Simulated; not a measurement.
Related calculations, starting from InTe (GaSe-type monolayer).

The cell holds 4 atoms: 2 In and 2 Te. Cell: a = 4.388 Å, b = 4.388 Å, c = 34.400 Å, α = 90.0°, β = 90.0°, γ = 120.0°. Vacuum lies along c.

```xyz
4
Lattice="4.3876 0.0000 0.0000 -2.1938 3.7998 0.0000 0.0000 0.0000 34.4000" Properties=species:S:1:pos:R:3
In    0.0000    2.5332   18.6111
In    0.0000    2.5332   15.7889
Te    2.1938    1.2666   19.9916
Te    2.1938    1.2666   14.4084
```

The structure was relaxed with PBE. The runs that relaxed it are not among those shown. Spin-orbit coupling is left out unless a run names it.

G0W0 on PBE, 6×6×1 mesh, PAW set soft_1 files, bands and screening cutoff raised together. Program: an electronic-structure code.

```
               run  1000 / bands  G0W0 gap (eV)
2789 bands, 165 eV        0.3586          2.319
  727 bands, 66 eV         1.376          2.381
  275 bands, 33 eV         3.636          2.387
```

Q: Fit the values against 1000 / bands by a straight line and predict the withheld run, 1531 bands, 110 eV (1000 / bands = 0.6532). How good is the prediction?

Least squares: the means are x = 1.79 and y = 2.362 eV; Σ(x − x̄)(y − ȳ) = 0.09886 and Σ(x − x̄)² = 5.63, so the slope is 0.01756.

G0W0: 2.331 +0.01756 x eV, with an r.m.s. residual of 0.019 eV. It predicts 2.342 eV; the run gave 2.360 eV, a miss of +0.018 eV, 27 % of the range of the series. The form is too simple for this series.

With all rows in place the slope between neighbours lies between +0.002647 and +0.139, so the series is no line and its intercept is not to be trusted; the two rows nearest to it give 2.269 eV.

Limits: not at the basis limit; coarse mesh for a sheet; no spin-orbit coupling.

[Paths, hosts, dates, memory and timing lines, banners, echoed tables and standing remarks are left out of the program output.]

Wall times in the study that this comes from, which may hold more runs than are used here (G0W0, PBE, InTe, 4 atoms, k-mesh 6×6×1, cutoff 420 eV, contour deformation), all on 1 × NVIDIA H100 80GB HBM3 (shared by up to 6 runs) with 3 threads of AMD EPYC 7R13 (Zen 3), shared host:

| empty bands | screening cutoff | wall time |
| --- | --- | --- |
| 1502 | 110 eV | 91 s |
| 698 | 66 eV | 50 s |
| 246 | 33 eV | 23 s |
| 2760 | 165 eV | 6.3 min |

[Logs are printed without paths, hosts, clocks, repeated set-up lines and the standing remarks that a program may print on its own settings, such as how far it seeks lower states.]

[Runs of the session that timed out or met a known fault of the program may be left out.]

[Cells called generated may have been cut or substituted from an entry of the Crystallography Open Database or the Materials Project.]

[Hosts, paths, dates, database ids (printed as entryN), source tags and the programs' standing remarks are cut or masked in the printed files.]
